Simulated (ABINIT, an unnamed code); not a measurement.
# Quasiparticle gap of CdWO4 (P2/c) in ABINIT, part 2 of 3

How does a plane-wave GW calculation on CdWO4 (P2/c) run from the first input to the gap?

ABINIT 10.8.3; LDA and many-body steps on it, plane waves. Known limits of the many-body steps: not at the basis limit; d shell near the gap, gap tends to lie low; no spin-orbit coupling; coarse k mesh.

So far. Step 2 (Ground state): The gap is indirect, with the least direct gap 0.003 eV higher.

## (3) Bands along the symmetry lines

Level of this step: DFT, LDA, plane waves, norm-conserving pseudopotentials (ABINIT).

The cheap functional maps the bands first; the places of the edges decide which points the dearer methods must see.

Contents of run.abi:

```
acell 3*1.0 Angstrom
rprim 
  5.040000000000 -0.000000000000 -0.000000000000
  -0.000000000000 5.870100000000 -0.000000000000
  -0.130957318200 -0.000000000000 5.082413107100
ntypat 3
znucl 48 74 8
natom 12
typat 1 1 2 2 3 3 3 3 3 3 3 3
xred 
  0.500000000000 0.697290000000 0.250000000000
  0.500000000000 0.302710000000 0.750000000000
  0.000000000000 0.178550000000 0.250000000000
  0.000000000000 0.821450000000 0.750000000000
  0.201800000000 0.095500000000 0.950400000000
  0.798200000000 0.095500000000 0.549600000000
  0.798200000000 0.904500000000 0.049600000000
  0.201800000000 0.904500000000 0.450400000000
  0.242000000000 0.370300000000 0.383900000000
  0.758000000000 0.370300000000 0.116100000000
  0.758000000000 0.629700000000 0.616100000000
  0.242000000000 0.629700000000 0.883900000000
pp_dirpath "pseudos"
pseudos "Cd.upf, W.upf, O.upf"
ecut 47
iscf -2
irdden 1
kptopt 0
nkpt 31
kpt 
  0.00000000 0.00000000 0.00000000
  0.00000000 0.16666667 0.00000000
  0.00000000 0.33333333 0.00000000
  0.00000000 0.50000000 0.00000000
  0.00000000 0.50000000 0.16666667
  0.00000000 0.50000000 0.33333333
  0.00000000 0.50000000 0.50000000
  0.00000000 0.33333333 0.50000000
  0.00000000 0.16666667 0.50000000
  0.00000000 0.00000000 0.50000000
  0.00000000 0.00000000 0.33333333
  0.00000000 0.00000000 0.16666667
  0.00000000 0.00000000 0.00000000
  -0.16666667 0.00000000 0.16666667
  -0.33333333 0.00000000 0.33333333
  -0.50000000 0.00000000 0.50000000
  -0.50000000 0.16666667 0.50000000
  -0.50000000 0.33333333 0.50000000
  -0.50000000 0.50000000 0.50000000
  -0.33333333 0.50000000 0.33333333
  -0.16666667 0.50000000 0.16666667
  0.00000000 0.50000000 0.00000000
  -0.16666667 0.50000000 0.00000000
  -0.33333333 0.50000000 0.00000000
  -0.50000000 0.50000000 0.00000000
  -0.50000000 0.33333333 0.00000000
  -0.50000000 0.16666667 0.00000000
  -0.50000000 0.00000000 0.00000000
  -0.33333333 0.00000000 0.00000000
  -0.16666667 0.00000000 0.00000000
  0.00000000 0.00000000 0.00000000
istwfk *1
nband 65
nbdbuf 2
tolwfr 1e-08
nstep 40
prtwf 0
prtvol 0
indata_prefix "in"
outdata_prefix "out"
tmpdata_prefix "tmp"
```

Run with:

```bash
$ OMP_NUM_THREADS=1 mpirun -n 4 abinit run.abi > log
```

Numbers of over 12 decimals in the logs are rounded to 6 here.

What it wrote:

```text
.Version 10.8.3 of ABINIT. v10.8.2 released Aug 2026.

 Symmetries : space group P2/c (# 13); Bravais mP (primitive monocl.)
[... echo of the input left out ...]
== DATASET  1 ==================================================================
-   mpi_nproc: 4, omp_nthreads: 1 (-1 if OMP is not activated)

--- !DatasetInfo
iteration_state: {dtset: 1, }
dimensions: {natom: 12, nkpt: 31, mband: 65, nsppol: 1, nspinor: 1, nspden: 1, mpw: 15656, }
cutoff_energies: {ecut:  47.0, pawecutdg:  -1.0, }
electrons: {nelect:   1.16000000E+02, charge:   0.00000000E+00, occopt:   1.00000000E+00, tsmear:   1.00000000E-02, }

 Real(R)+Recip(G) space primitive vectors, cartesian coordinates (Bohr,Bohr^-1):
 R(1)=  9.5242197  0.0000000  0.0000000  G(1)=  0.1049955  0.0000000  0.0027054
 R(2)=  0.0000000 11.0928813  0.0000000  G(2)=  0.0000000  0.0901479  0.0000000
 R(3)= -0.2474735  0.0000000  9.6043688  G(3)=  0.0000000  0.0000000  0.1041193
 Unit cell volume ucvol=  1.0147115E+03 bohr^3
 Angles (23,13,12)=  9.00000000E+01  9.14760000E+01  9.00000000E+01 degrees

 getcut: wavevector=  0.0000  0.0000  0.0000  ngfft=  60  72  60
         ecut(hartree)=     47.000   => boxcut(ratio)=   2.02366

--- Pseudopotential description ------------------------------------------------
- Cd Generated using ONCVPSP code by D. R. Hamann
- 48.00000  20.00000  180309                  znucl, zion, pspdat
12 -1012 2 -1 1336                            pspcod,pspxc,lmax,lloc,mmax
     nproj     2     2     2     0
  pspatm : epsatm=   23.37058476
         --- l  ekb(1:nproj) -->
             0   94.865817    3.943170
             1    8.821348    1.309255
             2    2.251838   -0.763126
 pspatm: atomic psp has been read  and splines computed

- W Generated using ONCVPSP code by D. R. Hamann
- 74.00000  14.00000  180309                  znucl, zion, pspdat
12 -1012 3 -1 1380                            pspcod,pspxc,lmax,lloc,mmax
     nproj     2     2     2     2
  pspatm : epsatm=   11.27607432
         --- l  ekb(1:nproj) -->
[...]
pspatm: atomic psp has been read  and splines computed

- O Generated using ONCVPSP code by D. R. Hamann
-  8.00000   6.00000  201201                  znucl, zion, pspdat
12 -1012 2 -1 926                             pspcod,pspxc,lmax,lloc,mmax
     nproj     2     2     1     0
  pspatm : epsatm=    6.27558587
         --- l  ekb(1:nproj) -->
[...]
2   -1.033686
 pspatm: atomic psp has been read  and splines computed

--------------------------------------------------------------------------------

================================================================================
 prteigrs : about to open file out_EIG
 Non-SCF case, kpt    1 (  0.00000  0.00000  0.00000), residuals and eigenvalues=
  3.89E-09  2.02E-09  7.85E-09  7.19E-09  6.17E-09  6.32E-09  6.69E-09  8.06E-09
[...]
1.7973E-01  1.8398E-01  1.9172E-01  1.9336E-01  3.2722E-01  3.4376E-01
  3.4414E-01  3.4954E-01  3.5155E-01  3.8631E-01  3.8951E-01

--- !ResultsGS
iteration_state: {dtset: 1, }
comment   : Summary of ground state results
lattice_vectors:
- [  9.5242197,  -0.0000000,  -0.0000000, ]
- [ -0.0000000,  11.0928813,  -0.0000000, ]
- [ -0.2474735,  -0.0000000,   9.6043688, ]
lattice_lengths: [   9.52422,   11.09288,    9.60756, ]
lattice_angles: [ 90.000,  91.476,  90.000, ] # degrees, (23, 13, 12)
lattice_volume:   1.0147115E+03
convergence: {deltae:  0.000E+00, res2:  0.000E+00, residm:  9.997E-09, diffor:  0.000E+00, }
etotal    :  -6.34683879E+02
entropy   :   0.00000000E+00
fermie    :   2.03085557E-01
cartesian_stress_tensor: null
pressure_GPa: null
xred      :
- [  5.0000E-01,   6.9729E-01,   2.5000E-01, Cd]
- [  5.0000E-01,   3.0271E-01,   7.5000E-01, Cd]
- [  2.7839E-19,   1.7855E-01,   2.5000E-01,  W]
- [  8.3516E-19,   8.2145E-01,   7.5000E-01,  W]
- [  2.0180E-01,   9.5500E-02,   9.5040E-01,  O]
- [  7.9820E-01,   9.5500E-02,   5.4960E-01,  O]
- [  7.9820E-01,   9.0450E-01,   4.9600E-02,  O]
[...]
- [  7.5800E-01,   6.2970E-01,   6.1610E-01,  O]
- [  2.4200E-01,   6.2970E-01,   8.8390E-01,  O]
cartesian_forces: null
force_length_stats: {min: null, max: null, mean: null, }

 Integrated electronic density in atomic spheres:
 ------------------------------------------------
 Atom  Sphere_radius  Integrated_density
[...]
================================================================================

 ----iterations are completed or convergence reached----

 Mean square residual over all n,k,spin=   54.514E-10; max=  99.966E-10
 reduced coordinates (array xred) for   12 atoms
[...]
0.758000000000      0.629700000000      0.616100000000
       0.242000000000      0.629700000000      0.883900000000

 cartesian coordinates (angstrom) at end:
    1      2.487261     4.093162     1.270603
    2      2.421782     1.776938     3.811810
    3     -0.032739     1.048106     1.270603
[...]
11      3.739637     3.696402     3.131275
   12      1.103927     3.696402     4.492345
 length scales=  1.889726125908  1.889726125908  1.889726125908 bohr
              =  1.000000000000  1.000000000000  1.000000000000 angstroms
 prteigrs : about to open file out_EIG
 Eigenvalues (hartree) for nkpt=  31  k points:
 kpt#   1, nband= 65, wtk=  1.00000, kpt=  0.0000  0.0000  0.0000 (reduced coord)
[...]
kpt#   2, nband= 65, wtk=  1.00000, kpt=  0.0000  0.1667  0.0000 (reduced coord)
[...]
kpt#   3, nband= 65, wtk=  1.00000, kpt=  0.0000  0.3333  0.0000 (reduced coord)
[...]
kpt#  30, nband= 65, wtk=  1.00000, kpt= -0.1667  0.0000  0.0000 (reduced coord)
[...]
0.38683
 kpt#  31, nband= 65, wtk=  1.00000, kpt=  0.0000  0.0000  0.0000 (reduced coord)
[...]
0.13860    0.14041    0.14880    0.15106    0.16682    0.17220    0.17973    0.18398
   0.19172    0.19336    0.32722    0.34376    0.34414    0.34954    0.35155    0.38631
   0.38951

== END DATASET(S) ==============================================================
================================================================================

 -outvars: echo values of variables after computation  --------
            nband          65
             nkpt          31
          spgroup          13
 [... the other variables as echoed above ...]

 Calculation completed.
```

This step gave:

| Quantity | Value |
| --- | --- |
| gap | 2.982 eV |
| k of the valence top | 0, 0.5, 0 |
| k of the conduction bottom | 0, 0.5, 0.1667 |
| least direct gap | 2.998 eV |

The gap is 2.982 eV, −0.013 eV from the run before at this level.

The electronic bands at the labelled points (eV, zero at the top of the highest filled band):

| point | band 55 | band 56 | band 57 | band 58 | band 59 | band 60 | band 61 | band 62 |
| --- | --- | --- | --- | --- | --- | --- | --- | --- |
| Γ | -0.63 | -0.52 | -0.31 | -0.26 | 3.38 | 3.83 | 3.84 | 3.99 |
| Z | -0.80 | -0.69 | -0.57 | 0.00 | 3.00 | 3.89 | 3.89 | 4.21 |
| D | -0.64 | -0.64 | -0.13 | -0.13 | 3.39 | 3.39 | 4.08 | 4.08 |
| B | -0.55 | -0.55 | -0.12 | -0.12 | 3.42 | 3.42 | 3.90 | 3.90 |
| Γ | -0.63 | -0.52 | -0.31 | -0.26 | 3.38 | 3.83 | 3.84 | 3.99 |
| A | -0.45 | -0.45 | -0.21 | -0.21 | 3.60 | 3.60 | 4.22 | 4.22 |
| E | -0.84 | -0.84 | -0.44 | -0.44 | 3.71 | 3.71 | 3.95 | 3.95 |
| Z | -0.80 | -0.69 | -0.57 | 0.00 | 3.00 | 3.89 | 3.89 | 4.21 |
| C2 | -0.73 | -0.58 | -0.57 | -0.39 | 3.42 | 3.90 | 3.94 | 4.14 |
| Y2 | -0.52 | -0.25 | -0.25 | -0.21 | 3.62 | 3.79 | 3.82 | 4.07 |
| Γ | -0.63 | -0.52 | -0.31 | -0.26 | 3.38 | 3.83 | 3.84 | 3.99 |

## (4) Empty states on the mesh, 2×2×2 mesh, 281 bands

The sums over transitions need many empty states on a uniform mesh; this step solves for them.

Contents of run.abi:

```
acell 3*1.0 Angstrom
rprim 
  5.040000000000 -0.000000000000 -0.000000000000
  -0.000000000000 5.870100000000 -0.000000000000
  -0.130957318200 -0.000000000000 5.082413107100
ntypat 3
znucl 48 74 8
natom 12
typat 1 1 2 2 3 3 3 3 3 3 3 3
xred 
  0.500000000000 0.697290000000 0.250000000000
  0.500000000000 0.302710000000 0.750000000000
  0.000000000000 0.178550000000 0.250000000000
  0.000000000000 0.821450000000 0.750000000000
  0.201800000000 0.095500000000 0.950400000000
  0.798200000000 0.095500000000 0.549600000000
  0.798200000000 0.904500000000 0.049600000000
  0.201800000000 0.904500000000 0.450400000000
  0.242000000000 0.370300000000 0.383900000000
  0.758000000000 0.370300000000 0.116100000000
  0.758000000000 0.629700000000 0.616100000000
  0.242000000000 0.629700000000 0.883900000000
pp_dirpath "pseudos"
pseudos "Cd.upf, W.upf, O.upf"
ecut 47
ngkpt 2 2 2
nshiftk 1
shiftk 0 0 0
kptopt 1
chksymbreak 0
iscf -2
irdden 1
istwfk *1
nband 281
nbdbuf 24
tolwfr 1e-09
nstep 60
prtvol 0
indata_prefix "in"
outdata_prefix "out"
tmpdata_prefix "tmp"
```

What it wrote:

```text
.Version 10.8.3 of ABINIT. v10.8.2 released Aug 2026.

 Symmetries : space group P2/c (# 13); Bravais mP (primitive monocl.)
[... echo of the input left out ...]
== DATASET  1 ==================================================================
-   mpi_nproc: 4, omp_nthreads: 1 (-1 if OMP is not activated)

--- !DatasetInfo
iteration_state: {dtset: 1, }
dimensions: {natom: 12, nkpt: 8, mband: 281, nsppol: 1, nspinor: 1, nspden: 1, mpw: 15656, }
cutoff_energies: {ecut:  47.0, pawecutdg:  -1.0, }
electrons: {nelect:   1.16000000E+02, charge:   0.00000000E+00, occopt:   1.00000000E+00, tsmear:   1.00000000E-02, }

 Real(R)+Recip(G) space primitive vectors, cartesian coordinates (Bohr,Bohr^-1):
 R(1)=  9.5242197  0.0000000  0.0000000  G(1)=  0.1049955  0.0000000  0.0027054
 R(2)=  0.0000000 11.0928813  0.0000000  G(2)=  0.0000000  0.0901479  0.0000000
 R(3)= -0.2474735  0.0000000  9.6043688  G(3)=  0.0000000  0.0000000  0.1041193
 Unit cell volume ucvol=  1.0147115E+03 bohr^3
 Angles (23,13,12)=  9.00000000E+01  9.14760000E+01  9.00000000E+01 degrees

 getcut: wavevector=  0.0000  0.0000  0.0000  ngfft=  60  72  60
         ecut(hartree)=     47.000   => boxcut(ratio)=   2.02366

--- Pseudopotential description ------------------------------------------------
- Cd Generated using ONCVPSP code by D. R. Hamann
- 48.00000  20.00000  180309                  znucl, zion, pspdat
12 -1012 2 -1 1336                            pspcod,pspxc,lmax,lloc,mmax
     nproj     2     2     2     0
  pspatm : epsatm=   23.37058476
         --- l  ekb(1:nproj) -->
             0   94.865817    3.943170
             1    8.821348    1.309255
             2    2.251838   -0.763126
 pspatm: atomic psp has been read  and splines computed

- W Generated using ONCVPSP code by D. R. Hamann
- 74.00000  14.00000  180309                  znucl, zion, pspdat
12 -1012 3 -1 1380                            pspcod,pspxc,lmax,lloc,mmax
     nproj     2     2     2     2
  pspatm : epsatm=   11.27607432
         --- l  ekb(1:nproj) -->
[...]
pspatm: atomic psp has been read  and splines computed

- O Generated using ONCVPSP code by D. R. Hamann
-  8.00000   6.00000  201201                  znucl, zion, pspdat
12 -1012 2 -1 926                             pspcod,pspxc,lmax,lloc,mmax
     nproj     2     2     1     0
  pspatm : epsatm=    6.27558587
         --- l  ekb(1:nproj) -->
[...]
2   -1.033686
 pspatm: atomic psp has been read  and splines computed

--------------------------------------------------------------------------------

================================================================================
 prteigrs : about to open file out_EIG
 Non-SCF case, kpt    1 (  0.00000  0.00000  0.00000), residuals and eigenvalues=
  4.79E-10  7.92E-10  7.92E-10  7.39E-10  7.51E-10  2.17E-10  9.40E-10  2.79E-10
[...]
1.42E-03
 -3.4520E+00 -3.4520E+00 -2.5185E+00 -2.5183E+00 -2.0260E+00 -2.0259E+00
 -2.0256E+00 -2.0255E+00 -2.0245E+00 -2.0245E+00 -1.2093E+00 -1.2083E+00
 -1.2080E+00 -1.2051E+00 -1.2051E+00 -1.2025E+00 -4.4845E-01 -4.0537E-01
[...]
2.5853E+00  2.5946E+00  2.6082E+00  2.6110E+00  2.6294E+00  2.6414E+00
  2.6419E+00  2.6462E+00  2.6507E+00  2.6612E+00  2.6713E+00  2.6715E+00
  2.6812E+00  2.6922E+00  2.7088E+00  2.7237E+00  2.7349E+00
 prteigrs : prtvol=0 or 1, do not print more k-points.

--- !ResultsGS
iteration_state: {dtset: 1, }
comment   : Summary of ground state results
lattice_vectors:
- [  9.5242197,  -0.0000000,  -0.0000000, ]
- [ -0.0000000,  11.0928813,  -0.0000000, ]
- [ -0.2474735,  -0.0000000,   9.6043688, ]
lattice_lengths: [   9.52422,   11.09288,    9.60756, ]
lattice_angles: [ 90.000,  91.476,  90.000, ] # degrees, (23, 13, 12)
lattice_volume:   1.0147115E+03
convergence: {deltae:  0.000E+00, res2:  0.000E+00, residm:  9.974E-10, diffor:  0.000E+00, }
etotal    :  -6.34683879E+02
entropy   :   0.00000000E+00
fermie    :   2.03085557E-01
cartesian_stress_tensor: null
pressure_GPa: null
xred      :
- [  5.0000E-01,   6.9729E-01,   2.5000E-01, Cd]
- [  5.0000E-01,   3.0271E-01,   7.5000E-01, Cd]
- [  2.7839E-19,   1.7855E-01,   2.5000E-01,  W]
- [  8.3516E-19,   8.2145E-01,   7.5000E-01,  W]
- [  2.0180E-01,   9.5500E-02,   9.5040E-01,  O]
- [  7.9820E-01,   9.5500E-02,   5.4960E-01,  O]
- [  7.9820E-01,   9.0450E-01,   4.9600E-02,  O]
[...]
- [  7.5800E-01,   6.2970E-01,   6.1610E-01,  O]
- [  2.4200E-01,   6.2970E-01,   8.8390E-01,  O]
cartesian_forces: null
force_length_stats: {min: null, max: null, mean: null, }

 Integrated electronic density in atomic spheres:
 ------------------------------------------------
 Atom  Sphere_radius  Integrated_density
[...]
================================================================================

 ----iterations are completed or convergence reached----

 Mean square residual over all n,k,spin=   46.678E-11; max=  99.743E-11
 reduced coordinates (array xred) for   12 atoms
[...]
0.758000000000      0.629700000000      0.616100000000
       0.242000000000      0.629700000000      0.883900000000

 cartesian coordinates (angstrom) at end:
    1      2.487261     4.093162     1.270603
    2      2.421782     1.776938     3.811810
    3     -0.032739     1.048106     1.270603
[...]
11      3.739637     3.696402     3.131275
   12      1.103927     3.696402     4.492345
 length scales=  1.889726125908  1.889726125908  1.889726125908 bohr
              =  1.000000000000  1.000000000000  1.000000000000 angstroms
 prteigrs : about to open file out_EIG
 Eigenvalues (hartree) for nkpt=   8  k points:
 kpt#   1, nband=281, wtk=  0.12500, kpt=  0.0000  0.0000  0.0000 (reduced coord)
[...]
2.58525    2.59463    2.60822    2.61104    2.62943    2.64143    2.64188    2.64617
   2.65071    2.66125    2.67131    2.67149    2.68123    2.69222    2.70877    2.72373
   2.73490
 prteigrs : prtvol=0 or 1, do not print more k-points.

== END DATASET(S) ==============================================================
================================================================================

 -outvars: echo values of variables after computation  --------
            nband         281
             nkpt           8
          spgroup          13
 [... the other variables as echoed above ...]

 Calculation completed.
```

This step gave:

| Item | Value |
| --- | --- |
| gap | 2.998 eV |
| k of the valence top | 0, 0.5, 0 |
| k of the conduction bottom | 0, 0.5, 0 |
| least direct gap | 2.998 eV |
| k points computed | 8 |
| lowest point of the top converged band, above the valence top | 63.1892 eV |

On this mesh the gap is 2.998 eV.

## (5) Screening, 2×2×2 mesh, 257 bands, screening to 149.7 eV

The RPA dielectric matrix is built and inverted for each q.

This step: RPA screening on LDA, plane waves, norm-conserving pseudopotentials.

Edit run.abi of step 4 so:

```diff
@@ -30,10 +30,11 @@
 chksymbreak 0
-iscf -2
-irdden 1
 istwfk *1
-nband 281
-nbdbuf 24
-tolwfr 1e-09
-nstep 60
-prtvol 0
+occopt 1
+irdwfk 1
+optdriver 3
+nband 257
+ecuteps 5.5
+inclvkb 2
+awtr 1
+symchi 1
 indata_prefix "in"
```

What it wrote:

```text
.Version 10.8.3 of ABINIT. v10.8.2 released Aug 2026.

 Symmetries : space group P2/c (# 13); Bravais mP (primitive monocl.)
[... echo of the input left out ...]
== DATASET  1 ==================================================================
-   mpi_nproc: 4, omp_nthreads: 1 (-1 if OMP is not activated)

--- !DatasetInfo
iteration_state: {dtset: 1, }
dimensions: {natom: 12, nkpt: 8, mband: 257, nsppol: 1, nspinor: 1, nspden: 1, mpw: 15656, }
cutoff_energies: {ecut:  47.0, pawecutdg:  -1.0, }
electrons: {nelect:   1.16000000E+02, charge:   0.00000000E+00, occopt:   1.00000000E+00, tsmear:   1.00000000E-02, }

 SCREENING: Calculation of the susceptibility and dielectric matrices

 Based on a program developped by R.W. Godby, V. Olevano, G. Onida, and L. Reining.
 Incorporated in ABINIT by V. Olevano, G.-M. Rignanese, and M. Torrent.
.Using double precision arithmetic ; gwpc =  8

[... cell and pseudopotentials left out ...]
--------------------------------------------------------------------------------

 ==== K-mesh for the wavefunctions ====
 Number of points in the irreducible wedge :     8
[... list of points left out ...]
 Together with  4 symmetry operations and time-reversal symmetry
 yields     8 points in the full Brillouin Zone.

 ==== Q-mesh for the screening function ====
 Number of points in the irreducible wedge :     8
[... list of points left out ...]
 Together with  4 symmetry operations and time-reversal symmetry
 yields     8 points in the full Brillouin Zone.

 setmesh: FFT mesh size selected  =    40x   45x   40
          total number of points  =        72000

 vcoul_init : cutoff-mode = AUXILIARY_FUNCTION
 q-points for optical limit:   1
     1)      0.000010    0.000020    0.000030

- screening: taking advantage of time-reversal symmetry
- Maximum band index for partially occupied states nbvw = 58
- Remaining bands to be divided among processors   nbcw = 199
- Number of bands treated by each node ~49

 Number of electrons calculated from density =  116.0000; Expected =  116.0000
 average of density, n =  0.114318
 r_s =    1.2782
 omega_plasma =   32.6147 [eV]

 calculating chi0 at frequencies [eV] :
  1    0.000000E+00    0.000000E+00
  2    0.000000E+00    3.261469E+01

--------------------------------------------------------------------------------
  q-point number  1        q = ( 0.000000, 0.000000, 0.000000) [r.l.u.]
--------------------------------------------------------------------------------
[... chi0 elements left out ...]
 For q-point:  0.000010 0.000020 0.000030
  dielectric constant =   5.0427
  dielectric constant without local fields =   5.7283

  Average fulfillment of the sum rule on Im[epsilon] for q-point    1 :     59.51  [%]
[... wings left out ...]
  q-point number  2        q = ( 0.500000, 0.000000, 0.000000) [r.l.u.]
--------------------------------------------------------------------------------
[... chi0 elements left out ...]
  Average fulfillment of the sum rule on Im[epsilon] for q-point    2 :     64.64  [%]

 [... 6 further q-points ...]
```

Numbers from this step:

```yaml
eps_infinity_with_local_fields_on_this_mesh_along_the_program_s_q_direction: 5.043
the_same_without_local_fields: 5.728
plasma_frequency: 32.61 eV
plane_waves_in_the_screening_matrix: 615
```

Local fields lower ε∞ by 12 %. On a Γ-centred mesh this coarse the value itself is usually too large, while a short band sum pulls it down.

(Continued in part 3 of 3.)

[Paths, hosts, dates, memory and timing lines, banners, echoed tables and standing remarks are left out of the program output.]

[Logs are printed without paths, hosts, clocks, repeated set-up lines and the standing remarks that a program may print on its own settings, such as how far it seeks lower states.]

[Runs of the session that timed out or met a known fault of the program may be left out.]

[Hosts, paths, dates, database ids (printed as entryN), source tags and the programs' standing remarks are cut or masked in the printed files.]

[G0W0 gaps are taken among the corrected bands and points alone; a level outside them can change the order at an edge.]

[Where the unnamed code stands beside ABINIT at settings called matched, ABINIT's density can come from a denser mesh and the files from another edition; pairs whose starting gaps differed by over 0.03 eV were left out, so agreement reads better than it is.]
